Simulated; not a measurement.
# GaSb/InP: band offsets and transmission through a thin layer, part 4 of 4

Aim: the band alignment of GaSb/InP and what a thin layer of the second crystal passes. The lead is GaSb zinc blende(111) and the layer set into it InP zinc blende(111), on a common net of side 4.214 Å (-4.2 % and +0.0 % against typed lattice constants near PBE's). Layer spacings come from each crystal relaxed along the normal on that net, and the joins take bond lengths estimated from both crystals. The first steps treat the bulk crystals alone. LDA has lattice constants of its own, so the true strain differs.

LDA DFT, plane waves, PAW files (the session's first sound run).

So far. Step 8 (Transmission through the layer, stack GaSb 10 / InP 6 …): At the listed wavevectors the lead's channels close after +0.06 eV and open again at +0.26 eV (grid energies). At +0.46 eV, 0.2 eV over the upper of these grid energies, the mean transmission is 0.033, and at -0.14 eV it is 0.40. In the worse lead the potential repeats within 21 meV, which the program lets pass. Step 10 (Band offsets): The valence offset is -0.68 eV.

### Step 12. Relaxation

This step: LDA DFT, plane waves, PAW files.

The stack is relaxed at a fixed cell, since the spacings at the joins were only estimated. The total length stays as laid. The atoms in the middle of the lead are held.

The input, input.yaml:

```yaml
crystal:
  lattice:
    - [4.214, 0.0, 0.0]
    - [-2.107, 3.6494310515, 0.0]
    - [-2.107, 1.2164770172, 27.4939065008]
  atoms:
    - { symbol: Sb, position: [0.0, 0.0, 0.0] }
    - { symbol: Ga, position: [0.3442172823, 0.6557827177, 0.032651847] }
    - { symbol: Sb, position: [0.3758721859, 0.6241278141, 0.1276165576] }
    - { symbol: Ga, position: [0.7200894682, 0.2799105318, 0.1602684045] }
    - { symbol: Sb, position: [0.7517443717, 0.2482556283, 0.2552331152] }
    - { symbol: Ga, position: [0.095961654, -0.095961654, 0.2878849621] }
    - { symbol: Sb, position: [0.1276165576, -0.1276165576, 0.3828496728] }
    - { symbol: Ga, position: [0.4718338399, 0.5281661601, 0.4155015197] }
    - { symbol: Sb, position: [0.5034887435, 0.4965112565, 0.5104662304] }
    - { symbol: Ga, position: [0.8477060258, 0.1522939742, 0.5431180773] }
    - { symbol: P, position: [0.8757134754, 0.1242865246, 0.6271404263] }
    - { symbol: In, position: [0.2185954093, -0.2185954093, 0.6557862279] }
    - { symbol: P, position: [0.2492598323, -0.2492598323, 0.747779497] }
    - { symbol: In, position: [0.5921417662, 0.4078582338, 0.7764252986] }
    - { symbol: P, position: [0.6228061892, 0.3771938108, 0.8684185677] }
    - { symbol: In, position: [0.9656881231, 0.0343118769, 0.8970643693] }
kpoints:
  mp_grid: { grid: [8, 8, 1] }
scf:
  occupations: { method: fixed }
  max_iter: 120
hamiltonian:
  xc: lda
relax:
  f_tol: 0.03
  max_steps: 40
  constraints: [{ sites: [2, 3, 4, 5, 6, 7] }]
output:
  forces: true
```

Launch:

```console
$ dft run input.yaml --threads 4 --pin off --max-ram 10240MiB --backend cpu --events-out ev --progress --plain --runs-dir out
```

Numbers of over 12 decimals in the logs are rounded to 6 here.

The log of the run:

```text
Warning: crystal.symmetry: narrowed to the stabiliser of the k-point mesh — unitary ops 6 → 2; excluded 4 operations that carry a point of the 8×8×1 mesh (shift [0, 0, 0]) off the mesh (the run samples exactly the mesh kpoints.mp_grid names, as under crystal.symmetry.detect: false, and its converged state has the mesh's symmetry, not the crystal's; ε∞, the Born charges and the force constants of a linear response (`dielectric:` by the response, `phonons.method: dfpt`) are averaged over those of the crystal's operations that the state keeps within a tolerance, where `mesh_tensors`, `unaveraged_element` or `gamma_mean_max_change_ev_ang2` stands beside them; [rest of the remark cut]
Engine: dft, aarch64-unknown-linux-gnu
Pseudopotentials: kind: paw
Pseudopotential: Sb, paw, valence charge 15, recommended cutoff 420 eV (normal), Sb.paw
Pseudopotential: Ga, paw, valence charge 13, recommended cutoff 420 eV (normal), Ga.paw
Pseudopotential: P, paw, valence charge 5, recommended cutoff 420 eV (normal), P.paw
Pseudopotential: In, paw, valence charge 13, recommended cutoff 420 eV (normal), In.paw
Functional definition: SPW92
  exchange = slater_x
  correlation = pw_c
Crystal: 16 atoms, lattice volume = 422.821 Å³
Basis set: ecut = 420 eV, 8203 PW (Γ)
Bands: 117, of which v1, the nominal top of the filled ones, is band 97 counted from 1 (96 counted from 0)
Symmetry: 2 space group operations
k-points: 21 of 64 (time reversal used)
Non-local potential: Sb, projectors of the file, l = 0: 2, l = 1: 2, l = 2: 2, l = 3: 2
Non-local potential: Ga, projectors of the file, l = 0: 2, l = 1: 2, l = 2: 3, l = 3: 1
Non-local potential: P, projectors of the file, l = 0: 2, l = 1: 2, l = 2: 2
Non-local potential: In, projectors of the file, l = 0: 2, l = 1: 2, l = 2: 2, l = 3: 2
PAW form: soft (Blöchl's): semilocal exchange-correlation on the pseudo side does not see the compensation charge
PAW frozen core: Sb, regenerated for the run's functional, and the local potential with it (the file was generated under x = pbe(κ = 0.804, μ = 0.219515), c = pbe(β = 0.066725))
PAW frozen core: Ga, regenerated for the run's functional, and the local potential with it (the file was generated under x = pbe(κ = 0.804, μ = 0.219515), c = pbe(β = 0.066725))
PAW frozen core: P, regenerated for the run's functional, and the local potential with it (the file was generated under x = pbe(κ = 0.804, μ = 0.219515), c = pbe(β = 0.066725))
PAW frozen core: In, regenerated for the run's functional, and the local potential with it (the file was generated under x = pbe(κ = 0.804, μ = 0.219515), c = pbe(β = 0.066725))
PAW one-centre angular grid: Sb, 590 points (default); XC on 64 Gauss nodes
PAW one-centre angular grid: Ga, 590 points (default); XC on 64 Gauss nodes
PAW one-centre angular grid: P, 110 points (default); XC on 64 Gauss nodes
PAW one-centre angular grid: In, 590 points (default); XC on 64 Gauss nodes
Initial density: superposition of atomic densities (neutral atoms: chi_scale 0, normalization atom), corrected by the library's trained network
Initial wavefunctions: pseudopotential atomic-orbital guess
Functional: x = slater, c = lda
SCF iter   1: F=—  HF=-68765.913307 eV  |F-HF|=—  |Δ(HF+E_count)|=         —  Δρ=7.10e-3  dr2=4.03e-1  ethr=1.77e-3  ⟨swp⟩=5.7  Hψ=8485  notcnv=0  defer=356
preconditioner: auto → Resta (q_TF=auto, 2.396 Å⁻¹)  ε∞=3.5  [insulator: Δε(μ)=0.054 eV  Ē_g=13.641 eV  n_scr=104 (ndim 8)  ℏωp=21.7 eV  f_vac=0.054  ε∞_Penn≈3.5]
SCF iter   2: F=—  HF=-68765.861611 eV  |F-HF|=—  |Δ(HF+E_count)|=   5.17e-2  Δρ=3.28e-3  dr2=2.24e-1  ethr=2.08e-4  ⟨swp⟩=3.2  Hψ=3260  notcnv=0  defer=368
SCF iter   3: F=—  HF=-68765.843256 eV  |F-HF|=—  |Δ(HF+E_count)|=   1.84e-2  Δρ=2.03e-3  dr2=4.08e-2  ethr=1.15e-4  ⟨swp⟩=4.1  Hψ=2567  notcnv=0  defer=378
SCF iter   4: F=—  HF=-68765.839598 eV  |F-HF|=—  |Δ(HF+E_count)|=   3.66e-3  Δρ=1.03e-3  dr2=8.78e-3  ethr=2.10e-5  ⟨swp⟩=2.5  Hψ=2908  notcnv=0  defer=378
SCF iter   5: F=—  HF=-68765.838341 eV  |F-HF|=—  |Δ(HF+E_count)|=   1.26e-3  Δρ=3.44e-4  dr2=1.43e-3  ethr=4.53e-6  ⟨swp⟩=2.9  Hψ=2633  notcnv=0  defer=378
SCF iter   6: F=—  HF=-68765.838314 eV  |F-HF|=—  |Δ(HF+E_count)|=   2.75e-5  Δρ=1.72e-4  dr2=7.05e-4  ethr=7.38e-7  ⟨swp⟩=2.6  Hψ=2496  notcnv=0  defer=378
SCF iter   7: F=—  HF=-68765.838278 eV  |F-HF|=—  |Δ(HF+E_count)|=   3.57e-5  Δρ=1.19e-4  dr2=8.97e-5  ethr=3.64e-7  ⟨swp⟩=2.0  Hψ=2411  notcnv=0  defer=378
SCF iter   8: F=—  HF=-68765.838319 eV  |F-HF|=—  |Δ(HF+E_count)|=   4.10e-5  Δρ=1.60e-4  dr2=2.08e-4  ethr=1.16e-8  ⟨swp⟩=5.1  Hψ=8496  notcnv=0  recentre
SCF iter   9: F=—  HF=-68765.838297 eV  |F-HF|=—  |Δ(HF+E_count)|=   2.25e-5  Δρ=1.33e-4  dr2=1.04e-4  ethr=4.62e-8  ⟨swp⟩=2.0  Hψ=2348  notcnv=0  defer=378
SCF iter  10: F=—  HF=-68765.838280 eV  |F-HF|=—  |Δ(HF+E_count)|=   1.66e-5  Δρ=1.05e-4  dr2=6.46e-5  ethr=4.62e-8  ⟨swp⟩=1.1  Hψ=2192  notcnv=0  defer=378
[...]
SCF iter 114: F=—  HF=-68765.838285 eV  |F-HF|=—  |Δ(HF+E_count)|=   4.31e-8  Δρ=1.10e-4  dr2=7.08e-5  ethr=2.40e-8  ⟨swp⟩=1.1  Hψ=2197  notcnv=0  defer=378
SCF iter 115: F=—  HF=-68765.838283 eV  |F-HF|=—  |Δ(HF+E_count)|=   1.25e-6  Δρ=1.09e-4  dr2=6.91e-5  ethr=2.40e-8  ⟨swp⟩=1.1  Hψ=2201  notcnv=0  defer=378
SCF iter 116: F=—  HF=-68765.838280 eV  |F-HF|=—  |Δ(HF+E_count)|=   2.84e-6  Δρ=1.04e-4  dr2=6.31e-5  ethr=2.40e-8  ⟨swp⟩=1.2  Hψ=2205  notcnv=0  defer=378
SCF iter 117: F=—  HF=-68765.838288 eV  |F-HF|=—  |Δ(HF+E_count)|=   7.29e-6  Δρ=1.15e-4  dr2=7.81e-5  ethr=2.40e-8  ⟨swp⟩=1.2  Hψ=2220  notcnv=0  defer=378
SCF iter 118: F=—  HF=-68765.838283 eV  |F-HF|=—  |Δ(HF+E_count)|=   5.20e-6  Δρ=1.07e-4  dr2=6.73e-5  ethr=2.40e-8  ⟨swp⟩=1.3  Hψ=4747  notcnv=0
SCF iter 119: F=—  HF=-68765.838288 eV  |F-HF|=—  |Δ(HF+E_count)|=   5.16e-6  Δρ=1.15e-4  dr2=7.81e-5  ethr=2.40e-8  ⟨swp⟩=1.1  Hψ=4733  notcnv=0
SCF iter 120: F=—  HF=-68765.838282 eV  |F-HF|=—  |Δ(HF+E_count)|=   5.77e-6  Δρ=1.06e-4  dr2=6.60e-5  ethr=2.40e-8  ⟨swp⟩=1.1  Hψ=4733  notcnv=0
Error: did not converge after 120 iterations: dr2 = 6.60e-5 (threshold 2.25e-5), under the density mixer `msr1`, which `scf.mixing.algorithm: auto` chose by the deck's other keys (type `scf.mixing.algorithm: msr1` to keep it); at k-index 0, counted from 0 in this SCF's own list of k-points, the highest band that the last eigensolve's fill by count filled, 7.846643 eV, and the lowest that it left empty, 7.846765 eV, l [...]
```

The job ended after 3.4 min (4 threads of Arm Neoverse V2, shared host; peak memory 1.7 GiB).

Residual by cycle:

cycle, log10 residual and a bar from the least value:
```
        1       -0.4 ##############################
       12       -4.1 #
       23       -4.2 
       33       -4.1 #
       44       -4.1 #
       55       -4.1 
       66       -4.1 #
       77       -4.2 
       88       -4.1 #
       98       -4.2 
      109       -4.1 #
      120       -4.2
```

No converged result was reached; the numbers in the log don't describe the system.

After 120 cycles the residual stands at 6.6e-5, against 7.1e-5 at cycle 61 and a least value of 4.7e-5. The cap of 120 cycles in the input ended the loop.

The program's message: “Error: did not converge after 120 iterations: dr2 = 6.60e-5 (threshold 2.25e-5), under the density mixer `msr1`, which `scf.mixing.algorithm: auto` chose by the deck's other keys (type `scf.mixing.alg …”

### Step 13. The same cell, other settings

This step: LDA DFT, plane waves, PAW files; ballistic transmission by layer matching, the first crystal as both leads; changed: output.transmission.bias = [0.5].

System of this step: GaSb (10) / InP (2). The cell holds 12 atoms: 5 Sb, 5 Ga, 1 P and 1 In. Its edges and angles: a = 4.214 Å, b = 4.214 Å, c = 20.860 Å, α = 90.0°, β = 90.0°, γ = 120.0°. Regions: 0: GaSb, 10 atoms (5 Sb and 5 Ga); 1: InP, 2 atoms (1 P and 1 In). The structure's axis is c.

This run repeats an earlier one, its twin (the barrier run, GaSb 10 / InP 2), with one setting changed (output.transmission.bias; files written aside). The setting was drawn as a possible misstep, on purpose. Where the input is shown as a difference, that is against the step before, not the twin.

The input, input.yaml:

```yaml
crystal:
  lattice:
    - [4.214, 0.0, 0.0]
    - [-2.107, 3.6494310515, 0.0]
    - [0.0, 0.0, 20.8602278415]
  atoms:
    - { symbol: Sb, position: [0.0, 0.0, 0.0] }
    - { symbol: Ga, position: [0.3333333333, 0.6666666667, 0.0430353318] }
    - { symbol: Sb, position: [0.3333333333, 0.6666666667, 0.168199395] }
    - { symbol: Ga, position: [0.6666666667, 0.3333333333, 0.2112347268] }
    - { symbol: Sb, position: [0.6666666667, 0.3333333333, 0.33639879] }
    - { symbol: Ga, position: [0.0, 0.0, 0.3794341218] }
    - { symbol: Sb, position: [0.0, 0.0, 0.504598185] }
    - { symbol: Ga, position: [0.3333333333, 0.6666666667, 0.5476335168] }
    - { symbol: Sb, position: [0.3333333333, 0.6666666667, 0.67279758] }
    - { symbol: Ga, position: [0.6666666667, 0.3333333333, 0.7158329118] }
    - { symbol: P, position: [0.6666666667, 0.3333333333, 0.8265748761] }
    - { symbol: In, position: [0.0, 0.0, 0.8643302159] }
kpoints:
  mp_grid: { grid: [8, 8, 1] }
scf:
  occupations: { method: fermi_dirac, width: 0.02585 }
  max_iter: 120
hamiltonian:
  xc: lda
output:
  eigenvalues: true
  transmission:
    leads: [[4, 6]]
    kpoints: [[0.0, 0.0]]
    e_range: [-1.59, 2.11]
    de: 0.05
    bias: [0.5]
  write_potential: true
  write_density: true
  volumetric_format: npy
```

The log of the run:

```text
Error: YAML parse error: error: line 33 column 5: unknown field `bias`, expected one of leads, temperature, e_range, de, kmesh, mesh_tolerance, kpoints, reduced_basis
  --> <input>:33:5
   |
31 |     e_range: [-1.59, 2.11]
32 |     de: 0.05
33 |     bias: [0.5]
   |     ^ unknown field `bias`, expected one of leads, temperature, e_range, de, kmesh, mesh_tolerance, kpoints, reduced_basis
34 |   write_potential: true
35 |   write_density: true
   |
```

The job ended after 0.02 s (4 threads; peak memory 0.022 GiB).

The program refused the input before any cycle.

The program's message: “Error: YAML parse error: error: line 33 column 5: unknown field `bias`, expected one of leads, temperature, e_range, de, kmesh, mesh_tolerance, kpoints, reduced_basis”

The change that led to it: output.transmission.bias = [0.5].

### Step 14. Results

| Property | Result |
| --- | --- |
| valence-band offset (barrier less lead) | -0.682 eV |
| conduction-band offset (barrier less lead) | -0.600 eV |

On joins as laid the valence offset is -0.68 eV and the conduction offset -0.60 eV. The gap is broken (type III): one crystal's valence edge lies above the other's conduction edge. The offsets join the lowest edges, whatever their valley, so carriers of one wavevector can meet a higher barrier. A semilocal functional narrows gaps, and that error enters the offsets. The transmission is the mean over the listed wavevectors alone, without spin-orbit coupling.

[Logs are printed without paths, hosts, clocks, repeated set-up lines and the standing remarks that a program may print on its own settings, such as how far it seeks lower states.]

[Hosts, paths, dates, database ids (printed as entryN), source tags and the programs' standing remarks are cut or masked in the printed files.]
